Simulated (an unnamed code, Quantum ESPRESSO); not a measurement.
# Ga1-xAlxAs: cell size against composition

Does the cell follow a straight line between the end members?

Calculated with Quantum ESPRESSO 7.5, PBEsol, GBRV 1.5 ultrasoft potentials, cutoff 680 eV, Fermi–Dirac smearing 0.02 eV, k-mesh 4×4×4, no spin polarisation, no spin-orbit coupling.

The series also meant to hold 0.25 (share of Al on the Ga sites); those runs didn't finish, missed their thresholds or give no value for this table.

Each composition is one ordered cell of the zinc blende structure with 8 sites to fill (x is the share of Al on the Ga sites), chosen so that its near-neighbour pairs are as close to random as the cell allows, with cell and atoms relaxed. The cell at x = 0.125: a = 8.0113 Å, b = 8.0113 Å, c = 8.0113 Å, α = 60.00°, β = 60.00°, γ = 60.00°.

```
    x    formula  space group  volume for each atom (Å³)
    0       GaAs        F-43m                     22.691
0.125   AlGa7As8        F-43m                     22.724
0.375  Al3Ga5As8          R3m                     22.783
  0.5    AlGaAs2         Ima2                     22.810
0.625  Al5Ga3As8          R3m                     22.838
 0.75   Al3GaAs4         Amm2                     22.859
    1       AlAs        F-43m                     22.900
```

**Question.** Fit the trend and give the value at x = 0.875, a row left out above.

The law is y = (1 − x) y0 + x y1 − b x(1 − x). With w = x(1 − x) and δ the distance of each inner row from the straight line, b = −Σδw/Σw².

| x | w | δ |
| --- | --- | --- |
| 0.125 | 0.1094 | 0.007 |
| 0.375 | 0.2344 | 0.014 |
| 0.5 | 0.2500 | 0.014 |
| 0.625 | 0.2344 | 0.016 |
| 0.75 | 0.1875 | 0.011 |

Σδw = 0.01352 and Σw² = 0.2195, so b = −0.062 Å³. At x = 0.875 the law gives 22.881 Å³. The run itself gives 22.881 Å³, so the estimate misses by 0.000 Å³, a rounding's worth.

At x = 0.5 the bowing term is 0.07 % of the value there, against 0.9 % between the ends, so the straight line holds well.

One small ordered cell stands for each composition, so a random alloy may differ.

The same fit over all rows at other levels or in other programs gives b = −0.051 Å³ with PBEsol (unnamed code).

Measured cost of this study's runs, whether or not they are used above (PBEsol, 16 atoms, k-mesh 4×4×4), on shared hosts:

| program | run | formula | cutoff | hardware | runs | wall time |
| --- | --- | --- | --- | --- | --- | --- |
| unnamed code | cell relaxation and bands | GaAs | 600 eV | 4 threads of Intel Xeon Platinum 8375C at 2.90GHz (Ice Lake) | 1 | 89 s |
| unnamed code | cell relaxation and bands | AlGa7As8 | 600 eV | 4 threads of Intel Xeon Platinum 8581C at 2.30GHz (Emerald Rapids) | 1 | 68 s |
| unnamed code | cell relaxation and bands | AlGa3As4; Al3Ga5As8 | 600 eV | 4 threads of Arm Neoverse V1 | 2 | 3.6 to 3.8 min each |
| unnamed code | cell relaxation and bands | AlGaAs2 | 600 eV | 4 threads of Intel Xeon at 2.80GHz (Skylake/Cascade Lake) | 1 | 2.6 min |
| unnamed code | cell relaxation and bands | Al5Ga3As8 | 600 eV | 4 threads of AMD EPYC 9B14 (Zen 4) | 1 | 77 s |
| unnamed code | cell relaxation and bands | Al3GaAs4; AlAs | 600 eV | 4 threads of Arm Neoverse N1 | 2 | 2.1 to 5.4 min each |
| unnamed code | cell relaxation and bands | Al7GaAs8 | 600 eV | 4 threads of Intel Xeon Platinum 8581C at 2.10GHz (Emerald Rapids) | 1 | 41 s |

[Logs are printed without paths, hosts, clocks, repeated set-up lines and the standing remarks that a program may print on its own settings, such as how far it seeks lower states.]
